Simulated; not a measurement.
# Scatterers in a linear Au chain

Which defect blocks the current most, and in which spin?

Program: an electronic-structure code. Level of theory: DFT PBE, plane waves, PAW; relaxation of a chain's period, in the first sound run; inputs show where later runs differ. Results are calculated unless marked as measured.

## Step 1: Set-up

The cell holds 1 atom: 1 Au. Its edges and angles: a = 7.500 Å, b = 7.500 Å, c = 2.530 Å, α = 90.0°, β = 90.0°, γ = 90.0°. Vacuum lies along a and b. The structure's axis is c.

## Step 2: The relaxed wire

Band widths follow the bond lengths, so the chain is relaxed first. The atoms and the third cell vector are free; the box across stays fixed as vacuum. Moments are seeded so that a magnetic state can form if it lies lower. A Fermi-Dirac smearing is set since the result may be a metal. The pressure printed is a third of the stress's trace over the whole box, vacuum included; only the stress along the axis is relaxed.

File input.yaml:

```yaml
crystal:
  lattice:
    - [7.5, 0.0, 0.0]
    - [0.0, 7.5, 0.0]
    - [0.0, 0.0, 2.5296]
  atoms:
    - { symbol: Au, position: [0.5, 0.5, 0.0], spin: 0.5 }
magnetization:
  spin_polarized: true
kpoints:
  mp_grid: { grid: [1, 1, 32] }
scf:
  occupations: { method: fermi_dirac, width: 0.05 }
hamiltonian:
  xc: pbe
relax:
  cell: { fix: [a, b, alpha, beta, gamma] }
  max_steps: 60
```

The run is started by

```bash
$ dft run input.yaml --threads 4 --pin off --max-ram 8192MiB --backend cpu --events-out ev --progress --plain --runs-dir out
```

Numbers of over 12 decimals in the logs are rounded to 6 here.

The program printed:

```text
Engine: dft, aarch64-unknown-linux-gnu
Pseudopotentials: kind: paw
Pseudopotential: Au, paw, valence charge 19, recommended cutoff 420 eV (normal), Au.paw
Functional definition: PBE
  parameter kappa = 0.804
  parameter beta = 0.066725
  exchange = pbe_x(kappa = kappa, mu = beta*pi^2/3)
  correlation = pbe_c(beta = beta)
Crystal: 1 atoms, lattice volume = 142.290 Å³
Basis set: ecut = 420 eV, 2777 PW (Γ), exchange–correlation on 108×108×36 points (8 copies of the dense FFT grid, shifted against one another)
Bands: 14, of which v1, the nominal top of the filled ones, is band 10 counted from 1 (9 counted from 0)
Symmetry: 16 space group operations
Space group: P4/mmm (ITA 123), of the structure as read, at distance tolerance 5.2e-5 Å
Magnetic group: BNS 123.339 (UNI 999), of the structure as read, at distance tolerance 5.2e-5 Å
k-points: 17 of 32
Non-local potential: Au, projectors of the file, l = 0: 3, l = 1: 2, l = 2: 2, l = 3: 1
PAW form: soft (Blöchl's): semilocal exchange-correlation on the pseudo side does not see the compensation charge
PAW one-centre angular grid: Au, 590 points (default); XC on 64 Gauss nodes
Initial density: superposition of atomic densities (neutral atoms: chi_scale 0, normalization atom)
Starting moments: Σ|m| = 0.5 μB on 1 of 1 site
Initial wavefunctions: pseudopotential atomic-orbital guess
Functional: x = pbe(κ = 0.804, μ = 0.219515), c = pbe(β = 0.066725)
SCF iter   1: F=—  HF=-13147.974112 eV  |F-HF|=—  |Δ(HF+E_count)|=         —  Δρ=1.48e-2 (↑1.48e-2 ↓8.92e-3)  dr2=6.57e-1  dr2_m=5.57e-2  M=0.253 μB ∫|m|=0.256 μB  β_m=0.30  ethr=3.10e-3  ⟨swp⟩=5.5  Hψ=2482  notcnv=0
preconditioner: auto → LDOS  [metal: Δε(μ)=0.095 eV  Ē_g=7.935 eV  σ=0.050 eV  W_gap=0.42  n_scr=20 (ndim 8)  ℏωp=10.3 eV  f_vac=0.721  D(μ)=1.52/eV (n_scr^D=8)]
spin=Collinear: LDOS preconditioning applied to the charge; magnetization (m = ρ↑ − ρ↓) channel mixes plain (no charge-response kernel on spin).
SCF iter   2: F=—  HF=-13147.871951 eV  |F-HF|=—  |Δ(HF+E_count)|=   1.02e-1  Δρ=9.29e-3 (↑9.29e-3 ↓5.54e-3)  dr2=1.89e-1  dr2_m=3.66e-2  M=0.183 μB ∫|m|=0.198 μB  β_m=0.30  ethr=3.10e-3  ⟨swp⟩=2.0  Hψ=862  notcnv=0  defer=10
preconditioner: auto → Resta (q_TF=auto, 1.951 Å⁻¹)  ε∞=2.6  [insulator: Δε(μ)=0.150 eV  Ē_g=8.141 eV  σ=0.050 eV  W_gap=0.63  n_scr=20 (ndim 8)  ℏωp=10.3 eV  f_vac=0.725  D(μ)=1.09/eV (n_scr^D=4)  ε∞_Penn≈2.6  vacuum switching on, ρ_ref=4.8e-3 e/Å³]
spin=Collinear: Resta preconditioning applied to the charge; magnetization (m = ρ↑ − ρ↓) channel mixes plain (no charge-response kernel on spin).
SCF iter   3: F=—  HF=-13147.831821 eV  |F-HF|=—  |Δ(HF+E_count)|=   4.01e-2  Δρ=5.22e-3 (↑4.21e-3 ↓5.22e-3)  dr2=7.69e-3  dr2_m=2.58e-2  M=0.155 μB ∫|m|=0.157 μB  β_m=0.30  ethr=9.96e-4  ⟨swp⟩=2.1  Hψ=800  notcnv=0  defer=10
SCF iter   4: F=—  HF=-13147.842778 eV  |F-HF|=—  |Δ(HF+E_count)|=   1.10e-2  Δρ=3.61e-3 (↑3.61e-3 ↓3.07e-3)  dr2=6.53e-4  dr2_m=1.44e-2  M=0.144 μB ∫|m|=0.145 μB  β_m=0.30  ethr=4.05e-5  ⟨swp⟩=2.0  Hψ=1083  notcnv=0  defer=10
SCF iter   5: F=—  HF=-13147.844266 eV  |F-HF|=—  |Δ(HF+E_count)|=   1.49e-3  Δρ=2.66e-3 (↑2.55e-3 ↓2.66e-3)  dr2=2.42e-4  dr2_m=8.73e-3  M=0.131 μB ∫|m|=0.132 μB  β_m=0.30  ethr=3.44e-6  ⟨swp⟩=2.6  Hψ=842  notcnv=0  defer=10
SCF iter   6: F=—  HF=-13147.845453 eV  |F-HF|=—  |Δ(HF+E_count)|=   1.19e-3  Δρ=2.04e-3 (↑2.04e-3 ↓1.79e-3)  dr2=1.77e-4  dr2_m=4.78e-3  M=0.126 μB ∫|m|=0.126 μB  β_m=0.30  ethr=1.27e-6  ⟨swp⟩=2.1  Hψ=797  notcnv=0  defer=10
SCF iter   7: F=—  HF=-13147.846048 eV  |F-HF|=—  |Δ(HF+E_count)|=   5.95e-4  Δρ=1.64e-3 (↑1.48e-3 ↓1.64e-3)  dr2=7.27e-5  dr2_m=3.16e-3  M=0.114 μB ∫|m|=0.115 μB  β_m=0.30  ethr=9.31e-7  ⟨swp⟩=2.0  Hψ=657  notcnv=0  defer=10
Mixer restart at iter 7: flushing history
spin-set hold released at iteration 7 (site moments contracting): the magnetisation degrees of freedom join the quasi-Newton model from the next iteration; the mixer history was flushed
SCF iter   8: F=—  HF=-13147.846448 eV  |F-HF|=—  |Δ(HF+E_count)|=   4.01e-4  Δρ=1.26e-3 (↑1.19e-3 ↓1.26e-3)  dr2=1.75e-5  dr2_m=1.94e-3  M=0.108 μB ∫|m|=0.108 μB  β_m=0.63  ethr=3.82e-7  ⟨swp⟩=1.5  Hψ=560  notcnv=0  defer=10
SCF iter   9: F=—  HF=-13147.847312 eV  |F-HF|=—  |Δ(HF+E_count)|=   8.64e-4  Δρ=5.13e-4 (↑2.62e-4 ↓5.13e-4)  dr2=1.32e-4  dr2_m=1.88e-4  M=0.074 μB ∫|m|=0.074 μB  β_m=0.64  ethr=9.23e-8  ⟨swp⟩=2.6  Hψ=965  notcnv=0  defer=10
SCF iter  10: F=—  HF=-13147.847392 eV  |F-HF|=—  |Δ(HF+E_count)|=   8.02e-5  Δρ=2.74e-4 (↑2.74e-4 ↓2.35e-4)  dr2=6.50e-6  dr2_m=8.36e-5  M=0.064 μB ∫|m|=0.065 μB  β_m=0.82  ethr=9.23e-8  ⟨swp⟩=2.1  Hψ=801  notcnv=0  defer=10
SCF iter  11: F=—  HF=-13147.847484 eV  |F-HF|=—  |Δ(HF+E_count)|=   9.23e-5  Δρ=1.93e-4 (↑1.13e-4 ↓1.93e-4)  dr2=1.59e-5  dr2_m=2.93e-5  M=0.044 μB ∫|m|=0.044 μB  β_m=0.91  ethr=3.42e-8  ⟨swp⟩=2.5  Hψ=835  notcnv=0  defer=10
SCF iter  12: F=—  HF=-13147.847556 eV  |F-HF|=—  |Δ(HF+E_count)|=   7.19e-5  Δρ=7.52e-5 (↑7.52e-5 ↓3.74e-5)  dr2=2.08e-6  dr2_m=4.04e-6  M=0.018 μB ∫|m|=0.018 μB  β_m=0.95  ethr=3.42e-8  ⟨swp⟩=2.6  Hψ=874  notcnv=0  defer=10
SCF iter  13: F=—  HF=-13147.847568 eV  |F-HF|=—  |Δ(HF+E_count)|=   1.14e-5  Δρ=3.20e-5 (↑3.20e-5 ↓1.02e-5)  dr2=7.54e-7  dr2_m=5.54e-7  M=0.007 μB ∫|m|=0.007 μB  β_m=0.98  ethr=1.10e-8  ⟨swp⟩=2.1  Hψ=806  notcnv=0  defer=10
SCF iter  14: F=—  HF=-13147.847569 eV  |F-HF|=—  |Δ(HF+E_count)|=   1.67e-6  Δρ=1.78e-6 (↑1.78e-6 ↓1.63e-6)  dr2=1.40e-8  dr2_m=1.68e-10  M=-0.000 μB ∫|m|=0.000 μB  β_m=0.99  ethr=5.26e-10  ⟨swp⟩=3.0  Hψ=1910  notcnv=0
SCF iter  15: F=—  HF=-13147.847569 eV  |F-HF|=—  |Δ(HF+E_count)|=   1.12e-8  Δρ=2.06e-6 (↑2.06e-6 ↓9.02e-7)  dr2=2.19e-9  dr2_m=2.68e-9  M=-0.000 μB ∫|m|=0.000 μB  β_m=0.93  ethr=7.35e-11  ⟨swp⟩=3.8  Hψ=1336  notcnv=0
SCF iter  16: F=—  HF=-13147.847569 eV  |F-HF|=—  |Δ(HF+E_count)|=   7.73e-9  Δρ=7.91e-7 (↑7.91e-7 ↓2.77e-7)  dr2=4.73e-10  dr2_m=3.35e-10  M=-0.000 μB ∫|m|=0.000 μB  β_m=0.97  ethr=1.15e-11  ⟨swp⟩=3.2  Hψ=1263  notcnv=0
SCF iter  17: F=-13147.847569 eV  HF=-13147.847569 eV  |F-HF|=0.00e0  |Δ(HF+E_count)|=   1.06e-9  Δρ=1.07e-7 (↑1.07e-7 ↓4.08e-8)  dr2=9.55e-12  dr2_m=6.20e-12  M=-0.000 μB ∫|m|=0.000 μB  ethr=2.49e-12  ⟨swp⟩=3.0  Hψ=1138  notcnv=0
[...]
iter 6 did not close the SCF: its close was put off for a magnetic moment that had not settled (scf_convergence_deferred on its scf_iter line)
SCF iter   6: F=-13147.858037 eV  HF=-13147.858037 eV  |F-HF|=9.91e-10  |Δ(HF+E_count)|=   1.18e-8  Δρ=1.31e-6 (↑1.31e-6 ↓1.19e-6)  dr2=1.56e-10  dr2_m=1.99e-9  M=-0.000 μB ∫|m|=0.000 μB  β_m=0.92  ethr=9.87e-12  ⟨swp⟩=1.3  Hψ=1395  notcnv=0
SCF iter   7: F=-13147.858037 eV  HF=-13147.858037 eV  |F-HF|=9.93e-10  |Δ(HF+E_count)|=   3.72e-9  Δρ=3.90e-7 (↑3.69e-7 ↓3.90e-7)  dr2=8.89e-10  dr2_m=2.68e-12  M=-0.000 μB ∫|m|=0.000 μB  ethr=1.00e-12  ⟨swp⟩=1.0  Hψ=1562  notcnv=0
the starting moments were not kept: the SCF closed with an absolute magnetisation of 3.1e-6 μB, where they sum to 0.5 μB in size (1 site). That is at most 0.1 of that sum. Measured as dr2_m measures the in/out step, that magnetisation stands 6.3e-12 eV from none, at or under the dr2_threshold of 6.5e-8 eV: it is no larger than a step whose dr2_m would equal this threshold.
SCF 3 converged in 7 iterations: F = -13147.858037 eV  dr2 = 8.89e-10
relax step   3: F+E_penalty+E_count = -13147.85803720 eV  Δ(F+E_penalty+E_count) = -1.914e-4 eV  max|allowed force component| = 0.000e0 eV/Å  Δτ_max = 0.0000 Å  P = -0.053 GPa  Ω = 145.202 Å³  energy of the carried Pulay correction = -1.896e-4 eV  fix = [a, b, alpha, beta, gamma]  reactions: a -0.088, b -0.088 GPa  (7 SCF iters, dr2 threshold 6.49e-8 eV, accepted)
Initial wavefunctions: pseudopotential atomic-orbital guess (no wavefunctions were taken with the density)
iter 1 solved again at ethr=4.31e-7 eV; its pass at ethr=3.10e-3 eV (dr2=8.19e-5 eV) is discarded
SCF iter   1: F=—  HF=-13147.857289 eV  |F-HF|=—  |Δ(HF+E_count)|=         —  Δρ=4.42e-5 (↑4.42e-5 ↓4.41e-5)  dr2=6.79e-7  dr2_m=2.45e-12  M=-0.000 μB ∫|m|=0.000 μB  β_m=0.30  ethr=4.31e-7  ⟨swp⟩=3.0  Hψ=3906  notcnv=0
preconditioner: auto → LDOS  [metal: Δε(μ)=0.105 eV  Ē_g=8.262 eV  σ=0.050 eV  W_gap=0.48  n_scr=20 (ndim 8)  ℏωp=10.2 eV  f_vac=0.725  D(μ)=1.82/eV (n_scr^D=8)]
spin=Collinear: LDOS preconditioning applied to the charge; magnetization (m = ρ↑ − ρ↓) channel mixes plain (no charge-response kernel on spin).
SCF iter   2: F=—  HF=-13147.857679 eV  |F-HF|=—  |Δ(HF+E_count)|=   3.90e-4  Δρ=3.08e-5 (↑3.08e-5 ↓3.07e-5)  dr2=2.29e-7  dr2_m=1.71e-12  M=-0.000 μB ∫|m|=0.000 μB  β_m=0.52  ethr=3.57e-9  ⟨swp⟩=2.1  Hψ=662  notcnv=0
SCF iter   3: F=—  HF=-13147.858133 eV  |F-HF|=—  |Δ(HF+E_count)|=   4.54e-4  Δρ=7.43e-6 (↑7.43e-6 ↓7.43e-6)  dr2=6.56e-8  dr2_m=5.00e-13  M=-0.000 μB ∫|m|=0.000 μB  β_m=0.76  ethr=1.20e-9  ⟨swp⟩=3.1  Hψ=932  notcnv=0
SCF iter   4: F=—  HF=-13147.858183 eV  |F-HF|=—  |Δ(HF+E_count)|=   5.04e-5  Δρ=1.88e-6 (↑1.88e-6 ↓1.87e-6)  dr2=9.14e-9  dr2_m=2.51e-13  M=-0.000 μB ∫|m|=0.000 μB  β_m=0.79  ethr=3.45e-10  ⟨swp⟩=2.9  Hψ=904  notcnv=0
SCF iter   5: F=—  HF=-13147.858192 eV  |F-HF|=—  |Δ(HF+E_count)|=   9.23e-6  Δρ=3.64e-7 (↑3.54e-7 ↓3.64e-7)  dr2=1.31e-9  dr2_m=1.29e-13  M=-0.000 μB ∫|m|=0.000 μB  β_m=0.89  ethr=4.81e-11  ⟨swp⟩=2.6  Hψ=684  notcnv=0
SCF iter   6: F=—  HF=-13147.858192 eV  |F-HF|=—  |Δ(HF+E_count)|=   1.24e-7  Δρ=7.22e-8 (↑7.22e-8 ↓7.16e-8)  dr2=2.60e-11  dr2_m=7.28e-14  M=-0.000 μB ∫|m|=0.000 μB  β_m=0.89  ethr=6.87e-12  ⟨swp⟩=2.5  Hψ=654  notcnv=0
SCF iter   7: F=—  HF=-13147.858206 eV  |F-HF|=—  |Δ(HF+E_count)|=   1.36e-5  Δρ=3.13e-7 (↑3.04e-7 ↓3.13e-7)  dr2=1.94e-9  dr2_m=4.14e-14  M=-0.000 μB ∫|m|=0.000 μB  β_m=0.89  ethr=1.00e-12  ⟨swp⟩=8.5  Hψ=2294  notcnv=0
SCF iter   8: F=—  HF=-13147.858206 eV  |F-HF|=—  |Δ(HF+E_count)|=  2.40e-10  Δρ=3.16e-7 (↑3.08e-7 ↓3.16e-7)  dr2=2.01e-9  dr2_m=3.61e-14  M=-0.000 μB ∫|m|=0.000 μB  β_m=0.69  ethr=1.00e-12  ⟨swp⟩=1.3  Hψ=486  notcnv=0
SCF iter   9: F=—  HF=-13147.858206 eV  |F-HF|=—  |Δ(HF+E_count)|=   1.82e-9  Δρ=4.00e-7 (↑3.93e-7 ↓4.00e-7)  dr2=3.28e-9  dr2_m=2.57e-14  M=-0.000 μB ∫|m|=0.000 μB  β_m=0.50  ethr=1.00e-12  ⟨swp⟩=2.0  Hψ=584  notcnv=0
SCF iter  10: F=—  HF=-13147.858206 eV  |F-HF|=—  |Δ(HF+E_count)|=   3.63e-9  Δρ=1.90e-7 (↑1.79e-7 ↓1.90e-7)  dr2=7.09e-10  dr2_m=5.94e-14  M=-0.000 μB ∫|m|=0.000 μB  β_m=0.48  ethr=1.00e-12  ⟨swp⟩=2.1  Hψ=666  notcnv=0
SCF iter  11: F=-13147.858206 eV  HF=-13147.858206 eV  |F-HF|=1.27e-11  |Δ(HF+E_count)|=   1.37e-9  Δρ=1.73e-8 (↑1.73e-8 ↓1.04e-8)  dr2=8.33e-13  dr2_m=7.22e-14  M=-0.000 μB ∫|m|=0.000 μB  ethr=1.00e-12  ⟨swp⟩=4.4  Hψ=2106  notcnv=0
the starting moments were not kept: the SCF closed with an absolute magnetisation of 9.7e-7 μB, where they sum to 0.5 μB in size (1 site). That is at most 0.1 of that sum. Measured as dr2_m measures the in/out step, that magnetisation stands 6.1e-13 eV from none, at or under the dr2_threshold of 1.0e-11 eV: it is no larger than a step whose dr2_m would equal this threshold.
SCF 4 converged in 11 iterations: F = -13147.858206 eV  dr2 = 8.33e-13
relax step   4: F+E_penalty+E_count = -13147.85820603 eV  Δ(F+E_penalty+E_count) = -1.688e-4 eV  max|allowed force component| = 0.000e0 eV/Å  Δτ_max = 0.0000 Å  P = -0.054 GPa  Ω = 145.202 Å³  fix = [a, b, alpha, beta, gamma]  reactions: a -0.089, b -0.089 GPa  stress off target by 1.48e-2 GPa on what of the cell is left free  SCF on the basis re-selected at this cell (its energy is not comparable with the rows above)  (11 SCF iters)
basis re-selected at this cell: Δ(F+E_penalty+E_count) = -1.688e-4 eV, ΔP = -0.001 GPa vs the last step (what re-selecting the basis moved, of the pressure what is left beyond the Pulay correction that the steps carried, after the strain that the cell walked since its last selection, with what the two solves' SCF thresholds leave and, on support functions, any second-order correction that the steps lacked; it is no measure of the basis error at this ecutwfc). This SCF's stress stands 1.48e-2 GPa from its target on what of the cell is left free (relax.cell.stress_tol is 5.00e-2 GPa) and its largest allowed force component is 0.00e0 eV/Å (relax.f_tol is 1.00e-2 eV/Å): [rest of the remark cut]
SCF converged after 11 iterations
Magnetization: -0.0000 μB (9.5000 up, 9.5000 down)
Absolute magnetization: 0.0000 μB (∫|ρ↑−ρ↓|, with the PAW one-centre terms)
Spin contamination: 0.0000 ħ² per cell (⟨S²⟩ above its minimum at these occupations)
Per-site moments (μB) at R_I (Å): [(-8.90007903911937e-7, 1.064812)]
Free energy (F): -13147.858206 eV
Harris-Foulkes:  -13147.858206 eV  (|F-HF|=1.27e-11)
Internal energy: -13147.843030 eV  (E = F + TS)
E sigma→0 (E₀):  -13147.850618 eV
Entropy (-TS):   -0.015176 eV (-15.176 meV/atom)
Fermi energy:    -3.448506 eV
--- Per-component energies (eV) ---
  E_band       = -614.321974
  E_kinetic    = 605.894812
  E_local      = -5681.251280  (includes V_loc(G=0)·N_el)
  E_nonlocal   = 75.168273
  E_hartree    = 2511.116536
  E_xc         = -226.029105
  E_vxc        = -272.226662  (∫ρ·V_xc dr)
  E_paw        = -9708.031049  (= ΣΔE_a)
  E_vpaw       = -364.141559  (= ΣTr[D̂ρ^β])
  E_aug_tail   = 0.001445  (compensation charges beyond the density's cutoff)
  E_ewald      = -724.712662
  E_smearing   = -0.015176  (= −TS)
  E_closure    = -0.000000  (closes the sum)
  Σ components = -13147.858206   (vs F -13147.858206, Δ=0.00e0)
--- Forces (eV/Å), atoms counted from 1 ---
  atom   1  Au     0.00000000    -0.00000000     0.00000000
  max |Σ_I F_I| component: 3.28e-28 eV/Å
--- Stress (GPa, compression-positive) ---
       -0.088906       0.000000       0.000000
        0.000000      -0.088906       0.000000
        0.000000       0.000000       0.014783
  P = ⅓ Tr σ = -0.0543 GPa (-0.543 kbar)
--- Relaxed structure (3 steps of the walk, 3 accepted, 1 SCFs on fresh bases) ---
  F+E_penalty+E_count = -13147.85820603 eV   max|allowed force component| = 0.000e0 eV/Å   (the final SCF, on the basis selected at the relaxed cell)
  cell:  # Å, volume = 145.2016 Å³
    - [7.5, 0.0, 0.0]
    - [0.0, 7.5, 0.0]
    - [0.0, 0.0, 2.581361]
  atoms:
    - { symbol: Au, position: [0.5, 0.5, 0.0] }
```

It took 6.9 s on 4 threads of Arm Neoverse V1, shared host; peak memory 0.4 GiB.

Step by step:

```csv
step,energy less that of the first step (eV),largest force component (eV/Å),pressure (GPa),volume (Å³)
1,0.0000,0.0000,0.34,142.29
2,-0.0103,0.0000,-0.01,144.81
3,-0.0105,0.0000,-0.05,145.20
4*,-0.0106,0.0000,-0.05,145.20
```

Relaxation steps marked * repeat the geometry before them on a plane-wave basis chosen anew for their cell, so energy and pressure can jump there.

```csv
cell as run,before,after,change
c (Å),2.530,2.581,+2.0 %
```

Final coordinates:

```cif
data_structure
_symmetry_space_group_name_H-M 'P 1'
_symmetry_Int_Tables_number 1
_cell_length_a 7.5000
_cell_length_b 7.5000
_cell_length_c 2.5814
_cell_angle_alpha 90.000
_cell_angle_beta 90.000
_cell_angle_gamma 90.000
_cell_volume 145.20
loop_
_atom_site_label
_atom_site_type_symbol
_atom_site_fract_x
_atom_site_fract_y
_atom_site_fract_z
_atom_site_occupancy
Au1 Au 0.50000 0.50000 0.00000 1
```

This step gave:

```
energy at zero smearing    : -13147.8506 eV
cell length along the wire : 2.581 Å
```

The cell's length comes to 2.581 Å with no moment.

(Part 1 of 5 ends here.)

[Logs are printed without paths, hosts, clocks, repeated set-up lines and the standing remarks that a program may print on its own settings, such as how far it seeks lower states.]

[Hosts, paths, dates, database ids (printed as entryN), source tags and the programs' standing remarks are cut or masked in the printed files.]
